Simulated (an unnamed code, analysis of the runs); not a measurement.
# Scatterers in a linear Pt chain, part 3 of 4

Aim: how strongly do single defects scatter electrons in this chain?

unnamed code; DFT PBE, plane waves, PAW; relaxation of a chain's period (the session's first sound run).

So far, conductance of the junction (G₀): step 5 (the open system, k-mesh 1×1×5) 1.10.

**6. Conductance and thermopower from T(E)**

This step: Landauer integrals over the computed T(E), interpolated linearly between its energies (analysis of the runs above).

Conductance and thermopower are moments of T(E) over the thermal window; sliding the window along E stands for a gate that leaves T(E) rigid.

Numbers from this step:

```
conductance at 300 K, interpolated from T(E) : 1.095 G₀
thermopower at 300 K                         : -10.60 μV/K
Lorenz number over L0                        : 0.9132
```

T(E) held rigid; rough near sharp steps of T(E). The conductance at 300 K by shift of the leads' level:

```tsv
shift of the leads' level (eV)	conductance at 300 K (G₀)
-1.65	1.49
-1.55	1.70
-1.40	2.32
-1.30	2.80
-1.20	2.87
-1.10	2.33
-0.95	1.07
-0.85	0.701
-0.75	0.576
-0.65	0.514
-0.50	0.455
-0.40	0.386
-0.30	0.289
-0.15	0.521
-0.05	0.980
0.05	1.14
0.15	1.15
0.30	1.12
0.40	1.09
0.50	1.07
0.65	1.05
0.75	1.03
0.85	1.01
0.95	0.998
1.10	0.979
1.20	0.956
1.30	0.924
1.40	0.885
1.55	0.818
1.65	0.769
```

T(E) held rigid; rough near sharp steps of T(E). The thermopower at 300 K by shift of the leads' level:

```tsv
shift of the leads' level (eV)	thermopower at 300 K (μV/K)
-1.65	-8.23
-1.55	-12.3
-1.40	-15.9
-1.30	-8.76
-1.20	6.35
-1.10	23.7
-0.95	43.9
-0.85	15.8
-0.75	15.0
-0.65	5.39
-0.50	8.63
-0.40	16.5
-0.30	17.6
-0.15	-62.6
-0.05	-23.7
0.05	-3.73
0.15	0.514
0.30	2.07
0.40	1.97
0.50	1.06
0.65	0.925
0.75	1.39
0.85	1.40
0.95	0.579
1.10	1.42
1.20	2.12
1.30	2.81
1.40	3.44
1.55	4.26
1.65	4.71
```

The two levels move by half the bias each and T(E) is held rigid. The current from the zero-bias T(E) by bias:

```tsv
bias (V)	current from the zero-bias T(E) (μA)
0.000	0
0.100	8.39
0.200	16.3
0.300	23.2
0.400	29.3
0.500	34.9
0.600	40.3
0.700	45.8
0.800	51.5
0.900	57.2
1.000	63.1
1.100	69.0
1.200	75.0
1.300	81.0
1.400	87.1
1.500	93.2
1.600	99.6
1.700	106
1.800	113
1.900	120
2.000	129
```

By hand, Mott's formula: S = −(π²k²T/3e) d ln T/dE, and π²k²T/3e = 7.33 μV/K × eV at 300 K. The computed T is 0.941 at -0.075 eV and 1.16 at +0.065 eV, so d ln T/dE ≈ 1.48 per eV and S ≈ -10.8 μV/K, against -10.6 from the integrals.

The thermopower is -10.6 μV/K. The Lorenz ratio is 0.91, where the Wiedemann-Franz law gives 1. Moving the level by up to 0.1 eV either way gives -44 to -0.68 μV/K.

**7. Transmission between the leads, k-mesh 1×1×4**

This step: DFT PBE, plane waves, PAW; transmission of a junction in a chain (unnamed code).

System of this step: linear Pt chain, one atom moved sideways, not relaxed. The cell holds 13 atoms: 13 Pt. Cell: a = 7.500 Å, b = 7.500 Å, c = 30.570 Å, α = 90.0°, β = 90.0°, γ = 90.0°. Regions: held atoms, 8 atoms (8 Pt); free atoms, 5 atoms (5 Pt). Vacuum lies along a and b. The structure's axis is c.

The transmission is computed for this geometry in the same way.

input.yaml reads:

```yaml
crystal:
  lattice:
    - [7.5, 0.0, 0.0]
    - [0.0, 7.5, 0.0]
    - [0.0, 0.0, 30.5697103835]
  atoms:
    - { symbol: Pt, position: [0.5, 0.5, 0.0] }
    - { symbol: Pt, position: [0.5, 0.5, 0.076923077] }
    - { symbol: Pt, position: [0.5, 0.5, 0.153846154] }
    - { symbol: Pt, position: [0.5, 0.5, 0.230769231] }
    - { symbol: Pt, position: [0.5, 0.5, 0.307692308] }
    - { symbol: Pt, position: [0.5, 0.5, 0.384615385] }
    - { symbol: Pt, position: [0.553333333, 0.5, 0.461538462] }
    - { symbol: Pt, position: [0.5, 0.5, 0.538461538] }
    - { symbol: Pt, position: [0.5, 0.5, 0.615384615] }
    - { symbol: Pt, position: [0.5, 0.5, 0.692307692] }
    - { symbol: Pt, position: [0.5, 0.5, 0.769230769] }
    - { symbol: Pt, position: [0.5, 0.5, 0.846153846] }
    - { symbol: Pt, position: [0.5, 0.5, 0.923076923] }
kpoints:
  mp_grid: { grid: [1, 1, 4] }
scf:
  occupations: { method: fermi_dirac, width: 0.05 }
hamiltonian:
  xc: pbe
output:
  transmission:
    e_range: [-2, 2]
    de: 0.035
    kmesh: [1, 1]
    reduced_basis: true
    leads: [[12, 0]]
  dos: { projected: true, e_range: [-4, 3] }
  write_potential: true
  write_density: true
  volumetric_format: npy
```

Run with:

```
dft run input.yaml --threads 4 --pin off --max-ram 8192MiB --backend cpu --events-out ev --progress --plain --runs-dir out
```

Numbers of over 12 decimals in the logs are rounded to 6 here.

What it wrote:

```text
[...]
Crystal: 13 atoms, lattice volume = 1719.546 Å³
Basis set: ecut = 420 eV, 33703 PW (Γ)
Bands: 141, of which v1, the nominal top of the filled ones, is band 117 counted from 1 (116 counted from 0)
Symmetry: 4 space group operations
[...]
k-points: 3 of 4
[...]
SCF iter   1: F=—  HF=-162765.468076 eV  |F-HF|=—  |Δ(HF+E_count)|=         —  Δρ=6.02e-3  dr2=7.79e-1  ethr=1.77e-3  ⟨swp⟩=6.0  Hψ=1564  notcnv=0  defer=12
[...]
SCF iter   9: F=-162765.511733 eV  HF=-162765.511733 eV  |F-HF|=2.20e-8  |Δ(HF+E_count)|=   2.01e-9  Δρ=9.82e-7  dr2=3.05e-8  ethr=4.27e-11  ⟨swp⟩=12.3  Hψ=1102  notcnv=0
SCF 1 converged in 9 iterations: F = -162765.511733 eV  dr2 = 3.05e-8
[...]
transmission: 38 of 228 steps passed
transmission: 76 of 228 steps passed
[...]
transmission: 228 of 228 steps passed
[...]
SCF converged after 9 iterations
Free energy (F): -162765.511733 eV
[...]
Internal energy: -162765.359495 eV  (E = F + TS)
E sigma→0 (E₀):  -162765.435614 eV
Entropy (-TS):   -0.152239 eV (-11.711 meV/atom)
Fermi energy:    -2.807298 eV
[...]
--- Band table (eV) ---
  k-point 0: bands = [... 113 lower, -3.2852, -3.0010, -2.9833, -2.6941, -2.6304, -2.5815, -2.5330, -2.5139, ... 20 higher]
  k-point 1: bands = [... 113 lower, -3.2281, -3.1872, -2.9213, -2.8169, -2.7612, -2.7381, -2.5551, -2.5156, ... 20 higher]
  k-point 2: bands = [... 113 lower, -3.1673, -3.0323, -3.0091, -2.9671, -2.9647, -2.6723, -2.6665, -2.4903, ... 20 higher]
--- Transmission ---
  basis      : 497 plane waves across, 38 finite elements along
  points     : 1, standing for a mesh of 1 x 1
[...]
filled         : 0.8 meV under the level at which it is neutral
    channels       : 4.000000e0 a spin
[...]
junction   : crystal 0 to crystal 0, -0.48 to 27.74 Å
    transmission   : 3.859998e0 a spin
[...]
conductance    : 5.3095e14 S/m² at 300 K (5.3089e14 on every other energy)
[...]
resistance     : 6.8482e-5 Ω µm² beyond half of each lead's own
```

Run time: 84 s. Hardware: 4 threads of Arm Neoverse N1, shared host; peak memory 2.8 GiB.

Numbers from this step:

```
energy at zero smearing                                      : -162765.4356 eV
transmission at the energy nearest the Fermi level, one spin : 3.860
step of the lead's Hamiltonian                               : 4.1 meV
conductance of the junction                                  : 3.855 G₀
```

The transmission, one spin by energy, zero at the Fermi level:

```tsv
energy (eV)	transmission, one spin
-2.00	2.99
-1.90	2.99
-1.79	2.98
-1.69	3.63
-1.58	4.32
-1.48	4.88
-1.37	5.43
-1.23	5.92
-1.12	5.96
-1.02	5.94
-0.92	5.87
-0.81	5.83
-0.70	5.80
-0.60	5.49
-0.49	4.22
-0.39	3.72
-0.28	3.84
-0.18	3.88
-0.14	3.88
-0.07	3.88
-0.01	3.86
0.07	3.83
0.17	3.73
0.28	3.40
0.38	2.35
0.48	2.36
0.59	2.32
0.69	2.23
0.80	2.06
0.91	0.908
1.01	0.955
1.11	0.966
1.22	0.971
1.36	0.975
1.47	0.977
1.57	0.979
1.68	0.980
1.78	0.981
1.89	0.981
1.99	0.982
```

Table of open channels of the lead, one spin by energy, zero at the Fermi level:

```tsv
energy (eV)	open channels of the lead, one spin
-2.000	3
-1.790	3
-1.615	4
-1.405	6
-1.195	6
-0.985	6
-0.810	6
-0.600	6
-0.390	4
-0.215	4
-0.005	4
0.205	4
0.415	3
0.590	3
0.800	3
1.010	1
1.185	1
1.395	1
1.605	1
1.815	1
```

Projected DOS an atom over height of the atomic layer and energy from the Fermi level. Layers: Pt Pt Pt Pt Pt Pt Pt Pt Pt Pt Pt Pt Pt (hydrogen named only where alone); broadened by a Gaussian of 0.15 eV, since few k-points sample the long cell.

Ten even steps from '_' (0.08 states/eV) to '@' (5.04 states/eV), each cell a mean:
```
__________________________
__________________________
::......................::
::::::::::::::::::::::::::
::::::::::::::::::::::::::
----::::----------::::----
::::::::::------::::::::::
++++**++==++**++==++**++++
%%%%%%%%%%%%##%%%%%%%%%%%%
############%%############
########**%%@@%%**########
@@@@@@@@@@@@@@@@@@@@@@@@@@
%%%%%%%%@@**++**@@%%%%%%%%
----------::::::----------
..........................
..........................
..........................
............::............
............::............
..::::....::::::....::::..
::::....::::::::::....::::
::::::----::..::----::::::
```
Columns: height of the atomic layer (Å) from 1.2e-9 to 28.2; rows upwards: energy from the Fermi level (eV) from -3.98 to 1.47.

The conductance is 3.85 G₀, with 4 channels a spin open in the lead. The lead's Hamiltonian steps by 4.1 meV, which the program lets pass, though it counts in the error estimate.

**8. Landauer integrals**

This step: Landauer integrals over the computed T(E), interpolated linearly between its energies (analysis of the runs above).

Numbers from this step:

```yaml
conductance_at_300_k_interpolated_from_t_e: 3.854 G₀
thermopower_at_300_k: 0.7036 μV/K
lorenz_number_over_l0: 0.9958
```

T(E) held rigid; rough near sharp steps of T(E). The conductance at 300 K by shift of the leads' level:

```tsv
shift of the leads' level (eV)	conductance at 300 K (G₀)
-1.65	3.76
-1.55	4.45
-1.45	5.01
-1.40	5.26
-1.30	5.73
-1.20	5.92
-1.10	5.96
-1.05	5.94
-0.95	5.89
-0.85	5.84
-0.75	5.81
-0.65	5.64
-0.60	5.40
-0.50	4.28
-0.40	3.68
-0.30	3.82
-0.20	3.87
-0.15	3.88
-0.05	3.87
0.05	3.83
0.15	3.74
0.20	3.63
0.30	3.06
0.40	2.40
0.50	2.36
0.60	2.31
0.65	2.27
0.75	2.13
0.85	1.71
0.95	1.01
1.05	0.960
1.10	0.964
1.20	0.970
1.30	0.974
1.40	0.976
1.45	0.977
1.55	0.979
1.65	0.980
```

T(E) held rigid; rough near sharp steps of T(E). Table of thermopower at 300 K by shift of the leads' level:

shift of the leads' level (eV), thermopower at 300 K (μV/K) and a bar from the least value:
```
     -1.6      -12.9 
     -1.4       -7.1 ######
     -1.2       -1.2 #############
     -1.0        0.6 ###############
     -0.8        0.4 ##############
     -0.6        9.0 ########################
     -0.4       -1.1 #############
     -0.2       -0.4 #############
      0.0        0.7 ###############
      0.2        6.0 ####################
      0.4        6.3 #####################
      0.6        2.2 ################
      0.8       15.0 ##############################
      1.0        4.0 ##################
      1.2       -0.3 #############
      1.4       -0.2 ##############
      1.6       -0.1 ##############
```

The two levels move by half the bias each and T(E) is held rigid. The current from the zero-bias T(E) by bias:

```tsv
bias (V)	current from the zero-bias T(E) (μA)
0.000	0
0.100	29.9
0.200	59.6
0.300	89.2
0.400	119
0.500	147
0.600	175
0.700	200
0.800	224
0.900	248
1.000	272
1.100	299
1.200	329
1.300	359
1.400	390
1.500	421
1.600	451
1.700	481
1.800	509
1.900	536
2.000	563
```

The thermopower is 0.704 μV/K. The Lorenz ratio is 1.00, where the Wiedemann-Franz law gives 1. Moving the level by up to 0.1 eV either way gives 0.13 to 1.9 μV/K.

**9. Relaxation of the scattering region**

This step: DFT PBE, plane waves, PAW; relaxation of a junction in a chain, ends held (unnamed code).

System of this step: linear Pt chain, one Pt replaced by C. The cell holds 13 atoms: 12 Pt and 1 C. Its edges and angles: a = 7.500 Å, b = 7.500 Å, c = 29.490 Å, α = 90.0°, β = 90.0°, γ = 90.0°. Regions: held atoms, 7 atoms (7 Pt); free atoms, 6 atoms (5 Pt and 1 C). Vacuum lies along a and b. The structure's axis is c.

6 atoms at the defect are free to relax, while 7 stay where the perfect chain has them, so that the ends still repeat as a lead.

input.yaml reads:

```yaml
crystal:
  lattice:
    - [7.5, 0.0, 0.0]
    - [0.0, 7.5, 0.0]
    - [0.0, 0.0, 29.4897103835]
  atoms:
    - { symbol: Pt, position: [0.5, 0.5, 0.0] }
    - { symbol: Pt, position: [0.5, 0.5, 0.079740226] }
    - { symbol: Pt, position: [0.5, 0.5, 0.159480453] }
    - { symbol: Pt, position: [0.5, 0.5, 0.239220679] }
    - { symbol: Pt, position: [0.5, 0.5, 0.318960906] }
    - { symbol: Pt, position: [0.5, 0.5, 0.398701132] }
    - { symbol: C, position: [0.5, 0.5, 0.460129887] }
    - { symbol: Pt, position: [0.5, 0.5, 0.521558641] }
    - { symbol: Pt, position: [0.5, 0.5, 0.601298868] }
    - { symbol: Pt, position: [0.5, 0.5, 0.681039094] }
    - { symbol: Pt, position: [0.5, 0.5, 0.760779321] }
    - { symbol: Pt, position: [0.5, 0.5, 0.840519547] }
    - { symbol: Pt, position: [0.5, 0.5, 0.920259774] }
kpoints:
  mp_grid: { grid: [1, 1, 3] }
scf:
  occupations: { method: fermi_dirac, width: 0.05 }
hamiltonian:
  xc: pbe
relax:
  constraints: [{ sites: [0, 1, 2, 3, 10, 11, 12] }]
  f_tol: 0.03
  max_steps: 40
```

What it wrote:

```text
[...]
Crystal: 13 atoms, lattice volume = 1658.796 Å³
Basis set: ecut = 420 eV, 32539 PW (Γ), exchange–correlation on 108×108×400 points (8 copies of the dense FFT grid, shifted against one another)
Bands: 132, of which v1, the nominal top of the filled ones, is band 110 counted from 1 (109 counted from 0)
Symmetry: 8 space group operations
k-points: 2 of 3 (time reversal used)
[...]
SCF iter   1: F=—  HF=-150494.765056 eV  |F-HF|=—  |Δ(HF+E_count)|=         —  Δρ=1.07e-2  dr2=8.01e0  ethr=1.77e-3  ⟨swp⟩=6.0  Hψ=954  notcnv=0  defer=3
[...]
SCF iter   8: F=-150494.504780 eV  HF=-150494.504787 eV  |F-HF|=7.02e-6  |Δ(HF+E_count)|=   2.40e-6  Δρ=1.47e-5  dr2=8.18e-6  ethr=1.02e-8  ⟨swp⟩=4.0  Hψ=810  notcnv=0
SCF 1 converged in 8 iterations: F = -150494.504780 eV  dr2 = 8.18e-6
[...]
relax step   1: F+E_penalty+E_count = -150494.50477966 eV  Δ(F+E_penalty+E_count) = +0.000e0 eV  max|allowed force component| = 2.405e0 eV/Å  Δτ_max = 0.0000 Å  (8 SCF iters, dr2 threshold 2.25e-5 eV, accepted)
[...]
SCF iter   6: F=-150494.684239 eV  HF=-150494.684283 eV  |F-HF|=4.39e-5  |Δ(HF+E_count)|=   8.00e-5  Δρ=5.05e-5  dr2=6.70e-5  ethr=4.55e-8  ⟨swp⟩=3.0  Hψ=935  notcnv=0
SCF 2 converged in 6 iterations: F = -150494.684239 eV  dr2 = 6.70e-5
relax step   2: F+E_penalty+E_count = -150494.68423897 eV  Δ(F+E_penalty+E_count) = -1.795e-1 eV  max|allowed force component| = 8.151e-1 eV/Å  Δτ_max = 0.0888 Å  (6 SCF iters, dr2 threshold 1.00e-4 eV, accepted)
SCF iter   1: F=—  HF=-150494.724268 eV  |F-HF|=—  |Δ(HF+E_count)|=         —  Δρ=2.78e-3  dr2=1.28e-1  ethr=8.82e-4  ⟨swp⟩=3.5  Hψ=502  notcnv=0  defer=19
[...]
SCF iter   6: F=-150494.705518 eV  HF=-150494.705525 eV  |F-HF|=6.72e-6  |Δ(HF+E_count)|=   1.01e-6  Δρ=1.45e-5  dr2=7.08e-6  ethr=1.89e-8  ⟨swp⟩=4.0  Hψ=622  notcnv=0
SCF 3 converged in 6 iterations: F = -150494.705518 eV  dr2 = 7.08e-6
relax step   3: F+E_penalty+E_count = -150494.70551813 eV  Δ(F+E_penalty+E_count) = -2.128e-2 eV  max|allowed force component| = 2.757e-1 eV/Å  Δτ_max = 0.0440 Å  (6 SCF iters, dr2 threshold 4.15e-5 eV, accepted)
[...]
relax step   4: F+E_penalty+E_count = -150494.70822779 eV  Δ(F+E_penalty+E_count) = -2.710e-3 eV  max|allowed force component| = 1.077e-2 eV/Å  Δτ_max = 0.0108 Å  (5 SCF iters, dr2 threshold 8.70e-6 eV, accepted)
[...]
SCF iter   4: F=-150494.708229 eV  HF=-150494.708229 eV  |F-HF|=1.42e-8  |Δ(HF+E_count)|=   8.35e-9  Δρ=7.48e-7  dr2=1.65e-8  ethr=4.55e-11  ⟨swp⟩=3.0  Hψ=883  notcnv=0
SCF 5 converged in 4 iterations: F = -150494.708229 eV  dr2 = 1.65e-8
relax step   5: F+E_penalty+E_count = -150494.70822946 eV  Δ(F+E_penalty+E_count) = -1.671e-6 eV  max|allowed force component| = 1.068e-2 eV/Å  Δτ_max = 0.0000 Å  (4 SCF iters, accepted)
SCF converged after 4 iterations
Free energy (F): -150494.708229 eV
[...]
Internal energy: -150494.570797 eV  (E = F + TS)
E sigma→0 (E₀):  -150494.639513 eV
Entropy (-TS):   -0.137433 eV (-10.572 meV/atom)
Fermi energy:    -2.891078 eV
[...]
--- Forces (eV/Å), atoms counted from 1 ---
  atom   1  Pt    -0.00000000     0.00000000     0.27104713
  atom   2  Pt    -0.00000000     0.00000000     0.41436761
  atom   3  Pt    -0.00000000     0.00000000     0.10268877
  atom   4  Pt    -0.00000000     0.00000000    -1.00895374
  atom   5  Pt     0.00000000     0.00000000     0.00420217
  atom   6  Pt    -0.00000000     0.00000000     0.00454561
  atom   7  C     -0.00000000     0.00000000     0.00040994
  atom   8  Pt     0.00000000     0.00000000    -0.00522737
  atom   9  Pt    -0.00000000     0.00000000    -0.00522608
  atom  10  Pt     0.00000000     0.00000000     0.01067754
  atom  11  Pt     0.00000000     0.00000000     0.87606497
  atom  12  Pt     0.00000000     0.00000000    -0.44891474
  atom  13  Pt     0.00000000     0.00000000    -0.21564262
  max |Σ_I F_I| component: 3.92e-5 eV/Å
--- Relaxed structure (5 steps of the walk, 5 accepted, 0 SCFs on fresh bases) ---
  F+E_penalty+E_count = -150494.70822946 eV   max|allowed force component| = 1.068e-2 eV/Å
  atoms:
    - { symbol: Pt, position: [0.5, 0.5, -2.3076924772811822e-10] }
    - { symbol: Pt, position: [0.5, 0.5, 0.079740] }
    - { symbol: Pt, position: [0.5, 0.5, 0.159480] }
    - { symbol: Pt, position: [0.5, 0.5, 0.239221] }
    - { symbol: Pt, position: [0.5, 0.5, 0.318564] }
    - { symbol: Pt, position: [0.5, 0.5, 0.401618] }
    - { symbol: C, position: [0.5, 0.5, 0.461067] }
    - { symbol: Pt, position: [0.5, 0.5, 0.520535] }
    - { symbol: Pt, position: [0.5, 0.5, 0.603654] }
    - { symbol: Pt, position: [0.5, 0.5, 0.682964] }
    - { symbol: Pt, position: [0.5, 0.5, 0.760779] }
    - { symbol: Pt, position: [0.5, 0.5, 0.840520] }
    - { symbol: Pt, position: [0.5, 0.5, 0.920260] }
```

The job ended after 62 s (4 threads; peak memory 2.1 GiB).

Step by step:

```tsv
step	energy less that of the first step (eV)	largest force component (eV/Å)
1	0.0000	2.4050
2	-0.1795	0.8151
3	-0.2007	0.2757
4	-0.2034	0.0108
5	-0.2034	0.0107
```

The atoms that moved most (Å):

```tsv
atom	dx	dy	dz	length
Pt6	0.000	0.000	0.086	0.086
Pt9	0.000	0.000	0.069	0.069
Pt10	0.000	0.000	0.057	0.057
Pt8	0.000	0.000	-0.030	0.030
C7	0.000	0.000	0.028	0.028
Pt5	0.000	0.000	-0.012	0.012
```

Numbers from this step:

```
energy at zero smearing : -150494.6395 eV
```

The largest force component on a free atom ends at 0.011 eV/Å, under the limit of 0.03. C ends nearest to Pt at 1.75 Å and Pt at 1.75 Å.

(Part 3 of 4 ends here.)

[Logs are printed without paths, hosts, clocks, repeated set-up lines and the standing remarks that a program may print on its own settings, such as how far it seeks lower states.]

[Hosts, paths, dates, database ids (printed as entryN), source tags and the programs' standing remarks are cut or masked in the printed files.]
